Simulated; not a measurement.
Entries from a set of simulations; values are calculated unless marked as measured.

Sr2C (model cell, started as antifluorite): from the cell to its phonons. The structure is cubic, space group Fm-3m (No. 225). The conventional cell has a = 6.617 Å, b = 6.617 Å, c = 6.617 Å, α = 90.00°, β = 90.00°, γ = 90.00°. Nearest to C lie 8 Sr at 2.87 Å. Sr has 4 C at 2.87 Å nearest. Farther neighbours are not listed. The calculation used DFT PBEsol, scalar-relativistic, plane waves, PAW, with cutoff 420 eV, 12×12×12 k-mesh, 4×4×4 q-mesh, Methfessel-Paxton occupations, smearing width 0.2 eV in one of its runs. The space group (within 0.01 Å) is Fm-3m and the volume per atom is 24.1 Å³. The electronic character is no gap on this mesh and the highest optical mode at the zone centre (no LO-TO term) is 203 cm⁻¹. The lowest optical zone-centre mode is 128 cm⁻¹ and the lowest mode on the q mesh (acoustic modes at Γ apart) is -39.5 cm⁻¹. The highest frequency on the path or at a solved wavevector is 331 cm⁻¹ and for “imaginary modes on the 4×4×4 q mesh” the answer is yes. It took 3 runs, 6 min in all on 8 threads of Arm Neoverse V1, shared host (the runs of this entry). Modes are clearly imaginary (beyond 10i cm⁻¹) at 2 of the 8 irreducible wavevectors, most at q = (0, -0.5, -0.5) (39.5i cm⁻¹), so this structure is not a minimum of the energy. The optical modes at Γ span 128 to 203 cm⁻¹. The structure was built from a prototype and need not be the compound's stable phase. The program's warnings: phonon interpolation lacks quadrupole term and vibrations at or below zero. With no gap, or one that is small against the smearing, the frequencies hang on the k mesh and the smearing, most of all near Kohn anomalies. The starting cell was built on a prototype and not taken from a measurement, so the phase need not exist. These are harmonic frequencies at zero temperature: anharmonic shifts, linewidths and thermal expansion are left out.

[Hosts, paths, dates, database ids (printed as entryN), source tags and the programs' standing remarks are cut or masked in the printed files.]
